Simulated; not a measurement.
**AlB2/SiC/AlB2 under bias**

What current flows through AlB2/SiC/AlB2, and is the curve linear and symmetric? Both electrodes are AlB2 AlB2(0001); the barrier is SiC zinc blende(111) (whole bilayers). In the first transport cell, after relaxation, the nearest pair of electrode and barrier is B–Si at 2.82 Å, along the normal, too long for a bond, at the lower face and B–Si at 2.72 Å, at a slant, too long for a bond, at the upper one. A gap without bonds adds to the barrier. All share a net of side 3.01 Å, which strains the lower electrode by +0.0 % and the barrier by -2.8 %, against typed lattice constants near PBE's.

Main program and level: unnamed code; PBE DFT, plane waves, PAW files, in the first sound run; inputs show where later runs differ.

This is a report of a sequence of runs, with most program output left out.

## (1) Set-up

The cell holds 18 atoms: 4 Al, 8 B, 3 C and 3 Si. Its edges and angles: a = 3.010 Å, b = 3.010 Å, c = 33.842 Å, α = 90.0°, β = 90.0°, γ = 120.0°. Vacuum lies along c.

## (2) Relaxing the interfaces

The starting distances are typed guesses, too rough for a quantity that is exponential in distance. A short slab in vacuum serves: only the barrier and the layers next to it are taken over, and later cells can add or drop layers in the barrier's middle. The dipole correction removes the field that unlike faces would set up across the vacuum.

File input.yaml:

```yaml
crystal:
  lattice:
    - [3.01, 0.0, 0.0]
    - [-1.505, 2.6067364654, 0.0]
    - [0.0, 0.0, 33.8418315688]
  atoms:
    - { symbol: Al, position: [0.0, 0.0, 0.2363938247] }
    - { symbol: B, position: [0.33333333, 0.66666667, 0.2848545588] }
    - { symbol: B, position: [0.66666667, 0.33333333, 0.2848545588] }
    - { symbol: Al, position: [0.0, 0.0, 0.3333152929] }
    - { symbol: B, position: [0.33333333, 0.66666667, 0.3817760269] }
    - { symbol: B, position: [0.66666667, 0.33333333, 0.3817760269] }
    - { symbol: C, position: [0.0, 0.0, 0.4142801778] }
    - { symbol: Si, position: [0.33333333, 0.66666667, 0.4333290272] }
    - { symbol: C, position: [0.33333333, 0.66666667, 0.4904755753] }
    - { symbol: Si, position: [0.66666667, 0.33333333, 0.5095244247] }
    - { symbol: C, position: [0.66666667, 0.33333333, 0.5666709728] }
    - { symbol: Si, position: [0.0, 0.0, 0.5857198222] }
    - { symbol: B, position: [0.33333333, 0.66666667, 0.6182239731] }
    - { symbol: B, position: [0.66666667, 0.33333333, 0.6182239731] }
    - { symbol: Al, position: [0.0, 0.0, 0.6666847071] }
    - { symbol: B, position: [0.33333333, 0.66666667, 0.7151454412] }
    - { symbol: B, position: [0.66666667, 0.33333333, 0.7151454412] }
    - { symbol: Al, position: [0.0, 0.0, 0.7636061753] }
kpoints:
  mp_grid: { grid: [12, 12, 1] }
scf:
  occupations: { method: fermi_dirac, width: 0.1 }
  max_iter: 150
hamiltonian:
  xc: pbe
efield:
  axis: 3
  dipole_correction: true
relax:
  f_tol: 0.04
  max_steps: 60
output:
  forces: true
```

Started as:

```console
dft run input.yaml --threads 4 --pin off --max-ram 16384MiB --backend cpu --events-out ev --progress --plain --runs-dir out
```

The job ended after 60 s (4 threads of Arm Neoverse V1, shared host; peak memory 0.74 GiB; 3.9 min of CPU time).

The steps of the relaxation:

```tsv
step	energy less that of the first step (eV)	largest force component (eV/Å)
1	0.0000	9.0934
2	-3.4210	5.8908
3	-6.2626	2.4698
4	-7.3188	1.9278
5	-7.9988	1.8359
6	-8.4828	1.2737
7	-8.7937	0.5320
8	-8.9316	0.1517
9	-8.8984	0.8755
10	-8.9443	0.0415
11	-8.9462	0.0237
```

Relaxation step 9 was tried and not accepted.

The run keeps the 6 symmetry operations that it works with, so distortions that break them were not tested.

The atoms that moved most (Å):

```tsv
atom	dx	dy	dz	length
B5	0.000	0.000	-1.080	1.080
B6	0.000	0.000	-1.063	1.063
B14	0.000	0.000	1.044	1.044
Al1	0.000	0.000	-1.029	1.029
Al18	0.000	0.000	1.029	1.029
B13	0.000	0.000	0.987	0.987
B16	0.000	0.000	0.957	0.957
B3	0.000	0.000	-0.950	0.950
```

This step gave:

* free energy: -6053.9711 eV
* Fermi energy: 5.036 eV

The largest force component on a free atom ends at 0.024 eV/Å. At one or more of this run's solves the program warned of density in the dipole ramp over its bound, where dipole, forces and levels can be off.

## (3) The voltage sweep

This step: PBE DFT, plane waves, PAW files; current against voltage, self-consistent between two reservoirs.

System of this step: AlB2/SiC/AlB2. The cell holds 52 atoms: 32 B, 14 Al, 3 C and 3 Si. Cell: a = 3.010 Å, b = 3.010 Å, c = 69.823 Å, α = 90.0°, β = 90.0°, γ = 120.0°. Regions: left electrode, 23 atoms (16 B and 7 Al); barrier, 6 atoms (3 C and 3 Si); right electrode, 23 atoms (16 B and 7 Al). Vacuum lies along c.

Under bias the potential drop changes the barrier, so density and potential are solved anew at each voltage between two reservoirs. The leads must hold the reservoirs as well as the screening charge.

File input.yaml:

```yaml
crystal:
  lattice:
    - [3.01, 0.0, 0.0]
    - [-1.505, 2.6067364654, 0.0]
    - [0.0, 0.0, 69.8234690238]
  atoms:
    - { symbol: B, position: [0.33333333, 0.66666667, 0.1002528247] }
    - { symbol: B, position: [0.66666667, 0.33333333, 0.1002528247] }
    - { symbol: Al, position: [0.0, 0.0, 0.1237918519] }
    - { symbol: B, position: [0.33333333, 0.66666667, 0.1473308792] }
    - { symbol: B, position: [0.66666667, 0.33333333, 0.1473308792] }
    - { symbol: Al, position: [0.0, 0.0, 0.1708699064] }
    - { symbol: B, position: [0.33333333, 0.66666667, 0.1944089337] }
    - { symbol: B, position: [0.66666667, 0.33333333, 0.1944089337] }
[... 40 atom lines left out ...]
    - { symbol: B, position: [0.66666667, 0.33333333, 0.8526691208] }
    - { symbol: Al, position: [0.0, 0.0, 0.8762081481] }
    - { symbol: B, position: [0.33333333, 0.66666667, 0.8997471753] }
    - { symbol: B, position: [0.66666667, 0.33333333, 0.8997471753] }
kpoints:
  mp_grid: { grid: [12, 12, 1] }
scf:
  occupations: { method: fermi_dirac, width: 0.1 }
  max_iter: 150
hamiltonian:
  xc: pbe
output:
  current_voltage:
    bias: [0.5, 0.8, -0.5, -0.8]
    kmesh: [24, 24]
    leads: [[9, 12], [40, 43]]
    electrode_ends: [22, 29]
  write_potential: true
  write_density: true
  volumetric_format: npy
  elf: true
```

It took 21 min on 4 threads; peak memory 3.4 GiB; 73 min of CPU time.

Numbers from this step:

```
free energy              : -15171.7413 eV
Fermi energy             : 8.159 eV
conductance at zero bias : 1.66e14 S/m²
```

Checks by voltage:

```tsv
bias (V)	current density (ampere/m²)	current on every other mesh point (ampere)	drop across the junction (V)	electrons moved	electrons in bound states	misfit, lower lead (eV)	misfit, upper lead (eV)	iterations
-0.8	-5.58e13	-4.21e-6	-0.7321	7.26e-4	2.04e-4	0.04425	0.02363	9
-0.5	-5.57e13	-4.32e-6	-0.4471	7.22e-4	1.27e-4	0.04683	0.02795	8
0	0	0	0	0	0	0.05079	0.03406	7
0.5	6.72e13	5.18e-6	0.4312	-0.001001	2.76e-4	0.04686	0.03284	8
0.8	9.14e13	7.14e-6	0.6962	-1.95e-4	6.88e-4	0.04625	0.03287	7
```

Cell area 7.846 Å^2. The current through one cell by bias:

```tsv
bias (V)	current through one cell (μA)
-0.800	-4.38
-0.500	-4.37
0.000	0
0.500	5.28
0.800	7.17
```

Bias 0 V. Transmission and channels, zone mean against energy, zero at the mean Fermi level:

```tsv
energy (eV)	transmission	channels, left	channels, right
-0.259	0.102	0.965	0.965
-0.233	0.108	0.944	0.944
-0.207	0.114	0.955	0.976
-0.181	0.124	0.976	0.976
-0.155	0.132	0.997	0.997
-0.129	0.137	0.997	1.03
-0.103	0.140	1.03	1.03
-0.078	0.144	1.03	1.03
-0.052	0.150	1.03	1.03
-0.026	0.161	1.03	1.04
0.000	0.171	1.04	1.04
0.026	0.173	1.04	1.04
0.052	0.181	1.04	1.06
0.078	0.194	1.06	1.06
0.103	0.219	1.07	1.09
0.129	0.242	1.09	1.09
0.155	0.242	1.09	1.11
0.181	0.231	1.11	1.11
0.207	0.204	1.11	1.11
0.233	0.180	1.11	1.11
0.259	0.170	1.10	1.10
```

Bias 0.8 V. Transmission and channels, zone mean against energy, zero at the mean Fermi level:

```tsv
energy (eV)	transmission	channels, left	channels, right
-0.672	0.143	0.769	0.913
-0.620	0.131	0.790	0.944
-0.569	0.116	0.807	0.944
-0.543	0.108	0.807	0.976
-0.491	0.0919	0.807	0.997
-0.439	0.0739	0.818	1.03
-0.388	0.0586	0.797	1.03
-0.336	0.0518	0.799	1.04
-0.310	0.0505	0.819	1.04
-0.259	0.0503	0.840	1.07
-0.207	0.0528	0.840	1.09
-0.155	0.0602	0.861	1.11
-0.103	0.0739	0.861	1.11
-0.078	0.0838	0.861	1.10
-0.026	0.0937	0.861	1.15
0.000	0.105	0.872	1.15
0.026	0.114	0.913	1.15
0.078	0.126	0.934	1.19
0.103	0.132	0.965	1.19
0.155	0.148	0.955	1.23
0.207	0.158	0.997	1.24
0.259	0.173	1.03	1.27
0.310	0.204	1.03	1.27
0.336	0.218	1.04	1.29
0.388	0.247	1.04	1.30
0.439	0.280	1.06	1.34
0.465	0.289	1.09	1.34
0.491	0.275	1.09	1.34
0.543	0.225	1.11	1.35
0.569	0.180	1.11	1.38
0.620	0.126	1.10	1.41
0.672	0.112	1.14	1.41
```

Bias -0.8 V. Table of transmission and channels, zone mean by energy, zero at the mean Fermi level:

```tsv
energy (eV)	transmission	channels, left	channels, right
-0.672	0.0819	0.934	0.769
-0.620	0.0780	0.965	0.790
-0.569	0.0858	0.955	0.807
-0.543	0.0907	0.976	0.807
-0.491	0.106	1.01	0.807
-0.439	0.108	1.03	0.818
-0.388	0.109	1.04	0.818
-0.336	0.118	1.04	0.799
-0.310	0.109	1.04	0.819
-0.259	0.106	1.09	0.840
-0.207	0.110	1.09	0.840
-0.155	0.131	1.11	0.861
-0.103	0.105	1.10	0.861
-0.078	0.100	1.14	0.861
-0.026	0.0785	1.15	0.861
0.000	0.0546	1.15	0.872
0.026	0.0476	1.15	0.913
0.078	0.0411	1.19	0.934
0.103	0.0372	1.19	0.965
0.155	0.0331	1.24	0.955
0.207	0.0319	1.26	0.997
0.259	0.0328	1.27	1.03
0.310	0.0345	1.29	1.03
0.336	0.0374	1.29	1.04
0.362	0.0422	1.29	1.04
0.388	0.0277	1.32	1.04
0.439	0.0248	1.34	1.06
0.491	0.0240	1.36	1.09
0.543	0.0232	1.38	1.11
0.569	0.0228	1.38	1.11
0.620	0.0220	1.41	1.10
0.672	0.0212	1.40	1.14
```

The Hartree potential energy less that at 0 V, planar mean by z:

```tsv
z (Å)	0.5 V (eV)	0.8 V (eV)	-0.5 V (eV)	-0.8 V (eV)
0	-0.00496	-0.00788	0.00354	0.00836
5	0.205	0.328	-0.202	-0.322
10	0.241	0.386	-0.241	-0.385
15	0.235	0.376	-0.234	-0.377
20	0.217	0.350	-0.215	-0.351
25	0.210	0.341	-0.224	-0.367
30	0.204	0.342	-0.213	-0.357
35	0.0477	0.0645	-0.0594	-0.102
40	-0.220	-0.350	0.215	0.352
45	-0.218	-0.353	0.222	0.365
50	-0.213	-0.344	0.230	0.379
55	-0.241	-0.390	0.245	0.398
60	-0.243	-0.392	0.248	0.400
65	-0.203	-0.327	0.207	0.334
```

All 5 points reached self-consistency. On every other mesh point the currents change by up to 4 %. The leads' potential repeats within 51 meV, on the large side, so longer leads could move the currents.

## (4) T(E) of the junction

This step: PBE DFT, plane waves, PAW files; ballistic transmission by layer matching between semi-infinite leads.

The relaxed core is set between ideal electrode layers (this cell holds 6 atomic planes between the electrodes; where that differs from the relaxed slab, whole periods were copied in or cut out without a new relaxation), which the solver continues as semi-infinite leads. A wide energy window on a coarse mesh (18×18) shows where the Fermi level lies against the barrier's bands; the projected density of states shows how far the metals' states reach in.

input.yaml, as its differences from that of step 3:

```diff
@@ -66,7 +66,8 @@
 output:
-  current_voltage:
-    bias: [0.5, 0.8, -0.5, -0.8]
-    kmesh: [24, 24]
+  transmission:
+    kmesh: [18, 18]
+    e_range: [-3, 3]
+    de: 0.1
     leads: [[9, 12], [40, 43]]
-    electrode_ends: [22, 29]
+  dos: { projected: true, e_range: [-6, 5], de: 0.05 }
   write_potential: true
@@ -74,2 +75 @@
   volumetric_format: npy
-  elf: true
```

The job ended after 2.9 min (4 threads; peak memory 2.7 GiB; 11 min of CPU time).

This step gave:

| Item | Value |
| --- | --- |
| level to which the leads are filled | 0 eV from the Fermi level |
| transmission at the Fermi level (a spin, zone mean) | 0.1746 |
| channels of the lower lead | 1.068 |
| channels of the upper lead | 1.068 |
| potential step in the lower lead | 103.7 meV |
| potential step in the upper lead | 75.5 meV |

One spin. Table of transmission, zone mean by energy, zero at the Fermi level:

energy (eV), transmission, zone mean and a bar:
```
    -3.00      0.138 ##################
    -2.80      0.120 ###############
    -2.70      0.126 ################
    -2.50      0.054 #####
    -2.40      0.043 ####
    -2.20      0.061 ######
    -2.00      0.054 #####
    -1.90      0.096 ############
    -1.70      0.082 ##########
    -1.50      0.136 #################
    -1.40      0.104 #############
    -1.20      0.096 ############
    -1.10      0.116 ###############
    -1.00      0.161 #####################
    -0.90      0.160 #####################
    -0.70      0.079 #########
    -0.60      0.058 ######
    -0.40      0.067 #######
    -0.20      0.117 ###############
    -0.10      0.133 #################
     0.00      0.175 #######################
     0.10      0.208 ############################
     0.20      0.221 ##############################
     0.40      0.072 ########
     0.60      0.052 #####
     0.70      0.038 ###
     0.90      0.028 ##
     1.10      0.027 #
     1.20      0.023 #
     1.40      0.018 
     1.50      0.017 
     1.70      0.018 
     1.90      0.019 
     2.00      0.031 ##
     2.20      0.076 #########
     2.40      0.084 ##########
     2.50      0.048 #####
     2.70      0.087 ##########
     2.80      0.117 ###############
     2.90      0.125 ################
     3.00      0.087 ##########
```

One spin. Table of open channels, zone mean by energy, zero at the Fermi level:

```tsv
energy (eV)	lower lead	upper lead
-3.00	1.12	1.12
-2.80	1.10	1.10
-2.60	1.12	1.12
-2.40	1.03	1.03
-2.20	1.01	1.01
-2.00	0.957	0.957
-1.80	0.994	1.01
-1.60	0.889	0.889
-1.30	0.886	0.886
-1.10	0.830	0.830
-0.90	0.787	0.787
-0.70	0.772	0.809
-0.50	0.883	0.883
-0.30	0.938	0.938
-0.10	1.03	1.03
0.00	1.07	1.07
0.10	1.09	1.09
0.30	1.15	1.15
0.50	1.20	1.20
0.70	1.30	1.30
0.90	1.39	1.39
1.10	1.42	1.42
1.30	1.47	1.47
1.60	1.35	1.35
1.80	1.28	1.30
2.00	1.43	1.43
2.20	1.30	1.30
2.40	1.5	1.5
2.60	1.65	1.65
2.80	1.87	1.87
3.00	1.70	1.70
```

Transmission over k1 and k2. At 0.0000 eV from the Fermi level.

Ten even steps from '0' (0.000) to '9' (0.768):
```
464000004642900092
643200002346911119
002200000220001210
000000000000000110
000000111000000010
000001455410000099
600001566651000062
442001566665100244
363200466666400236
444200156666510024
626000015666510000
099000001455410000
001000000011100000
001100000000000000
001210002200000220
691111964320000234
429000924640000046
346000064346000064
```
Columns: k1 (b1) from -0.5 to 0.444; rows upwards: k2 (b2) from -0.5 to 0.444.

Open channels of the lower lead over k1 and k2. At 0.0000 eV from the Fermi level.

Ten even steps from '_' (0.00) to '@' (3.00):
```
--------------------------******----
--------------------------********--
--------------------------****@@****
**--------________--------**********
**------____------____------********
--------__------------__------------
--------__--------------__----------
--------__----------------__--------
----------__--------------__--------
----------__----------------__------
------------__--------------__------
--------------__------------__------
**********------____------____------
************--------________--------
--****@@****------------------------
----********------------------------
------******------------------------
--------****--------------****------
```
Columns: k1 (b1) from -0.5 to 0.444; rows upwards: k2 (b2) from -0.5 to 0.444.

Projected DOS an atom over height of the atomic layer and energy from the Fermi level. Layers: B2 Al B2 Al B2 Al B2 Al B2 Al B2 Al B2 Al B2 C Si C Si C Si B2 Al B2 Al B2 Al B2 Al B2 Al B2 Al B2 Al B2; projections on atoms miss part of the total, and the computed bands can run out at the top of the range; a column is the mean of 3 neighbouring layers, the last of those left over.

Values in states/eV, 22 rows by 12 columns, each cell a mean:
```
0.260 0.341 0.298 0.352 0.262 0.176 0.268 0.261 0.345 0.292 0.331 0.244
0.357 0.342 0.279 0.335 0.315 0.154 0.243 0.334 0.315 0.276 0.332 0.357
0.340 0.413 0.356 0.400 0.327 0.111 0.232 0.338 0.421 0.369 0.434 0.349
0.240 0.402 0.341 0.421 0.251 0.077 0.210 0.302 0.423 0.337 0.396 0.239
0.230 0.399 0.368 0.399 0.221 0.071 0.226 0.231 0.395 0.363 0.401 0.231
0.179 0.238 0.207 0.235 0.162 0.060 0.167 0.164 0.232 0.211 0.239 0.183
0.155 0.243 0.179 0.244 0.134 0.042 0.130 0.139 0.215 0.169 0.213 0.139
0.082 0.172 0.149 0.169 0.078 0.041 0.114 0.128 0.211 0.154 0.199 0.093
0.135 0.189 0.180 0.175 0.116 0.140 0.114 0.112 0.180 0.161 0.162 0.128
0.170 0.141 0.129 0.152 0.178 0.344 0.113 0.113 0.151 0.139 0.154 0.172
0.207 0.123 0.096 0.129 0.185 0.204 0.080 0.138 0.132 0.111 0.145 0.217
0.224 0.131 0.103 0.125 0.147 0.207 0.078 0.158 0.126 0.106 0.125 0.222
0.230 0.109 0.121 0.112 0.199 0.373 0.148 0.182 0.108 0.111 0.105 0.225
0.316 0.139 0.185 0.143 0.262 0.495 0.292 0.249 0.142 0.188 0.136 0.314
0.341 0.163 0.208 0.157 0.262 0.494 0.379 0.267 0.156 0.208 0.166 0.343
0.253 0.170 0.220 0.169 0.295 0.471 0.370 0.292 0.165 0.220 0.168 0.253
0.305 0.212 0.272 0.210 0.296 0.586 0.435 0.309 0.209 0.275 0.212 0.305
0.295 0.225 0.288 0.221 0.270 0.537 0.390 0.286 0.223 0.287 0.231 0.295
0.303 0.268 0.383 0.273 0.359 0.448 0.387 0.344 0.268 0.380 0.264 0.301
0.249 0.213 0.328 0.217 0.249 0.384 0.339 0.270 0.229 0.338 0.218 0.258
0.247 0.217 0.303 0.217 0.258 0.347 0.318 0.264 0.216 0.292 0.210 0.238
0.210 0.201 0.264 0.197 0.256 0.342 0.303 0.255 0.188 0.270 0.199 0.211
```
Columns: height of the atomic layer (Å) from 8.64 to 61.2 (not evenly spaced); rows upwards: energy from the Fermi level (eV) from -6 to 5.

At the Fermi level the transmission is 0.17, as a zone mean for one spin on this coarse mesh. At the Fermi level the layers of this cell's barrier hold from 0.042 to 0.94 states an eV and atom. In the worse lead the potential repeats within 104 meV, which the program flags as too much for a lead, so G carries that doubt.

## (5) The same cell, other settings

This step: PBE DFT, plane waves, PAW files; current against voltage, self-consistent between two reservoirs; changed: output.current_voltage.n_extra_bands = 1.

The setting was drawn as a possible misstep, on purpose. Where the input is shown as a difference, that is against the step before, not the twin.

input.yaml, as its differences from that of step 4:

```diff
@@ -66,8 +66,8 @@
 output:
-  transmission:
-    kmesh: [18, 18]
-    e_range: [-3, 3]
-    de: 0.1
+  current_voltage:
+    bias: [0.5, 0.8, -0.5, -0.8]
+    kmesh: [24, 24]
     leads: [[9, 12], [40, 43]]
-  dos: { projected: true, e_range: [-6, 5], de: 0.05 }
+    electrode_ends: [22, 29]
+    n_extra_bands: 1
   write_potential: true
```

Wall time 0.05 s (4 threads); peak memory 0.077 GiB.

The program refused the input before any cycle.

The program's message: “Error: invalid value for `output.current_voltage.n_extra_bands`: gives 82 bands, and more than the SCF's 133 are needed: raise it to 53 or more”

The change that led to it: output.current_voltage.n_extra_bands = 1.

## (6) Outcome

```yaml
conductance_at_zero_bias: 1.7e14 S/m²
current_density_at_minus_0p8_v: -5.6e13 A/m²
current_density_at_minus_0p5_v: -5.6e13 A/m²
current_density_at_plus_0p5_v: 6.7e13 A/m²
current_density_at_plus_0p8_v: 9.1e13 A/m²
```

At 0.8 V the junction carries 9.1e13 A/m². Against the linear law (zero-bias conductance times bias) the currents are 0.42 (-0.8 V), 0.67 (-0.5 V), 0.81 (+0.5 V) and 0.69 (+0.8 V) times as large. A transmission of 0.17 across 10 Å is too high for tunnelling deep in a gap, so the spacer works as a low barrier at best. The forward current is 1.2 times the reverse one at ±0.5 V and 1.6 times the reverse one at ±0.8 V. On every other mesh point the current differs by up to 3.8 %, and the leads' misfit reaches 51 meV; ratios near 1 within such errors aren't resolved. Between 86 and 92 % of the bias drops across the junction. No spin-orbit coupling, phonons, disorder or image charges enter; the interfaces are ordered, one cell wide and lattice-matched by strain. Semilocal gaps are too small, which can bring a band edge of the barrier nearer to the Fermi level than it is.

[Logs are printed without paths, hosts, clocks, repeated set-up lines and the standing remarks that a program may print on its own settings, such as how far it seeks lower states.]

[Hosts, paths, dates, database ids (printed as entryN), source tags and the programs' standing remarks are cut or masked in the printed files.]
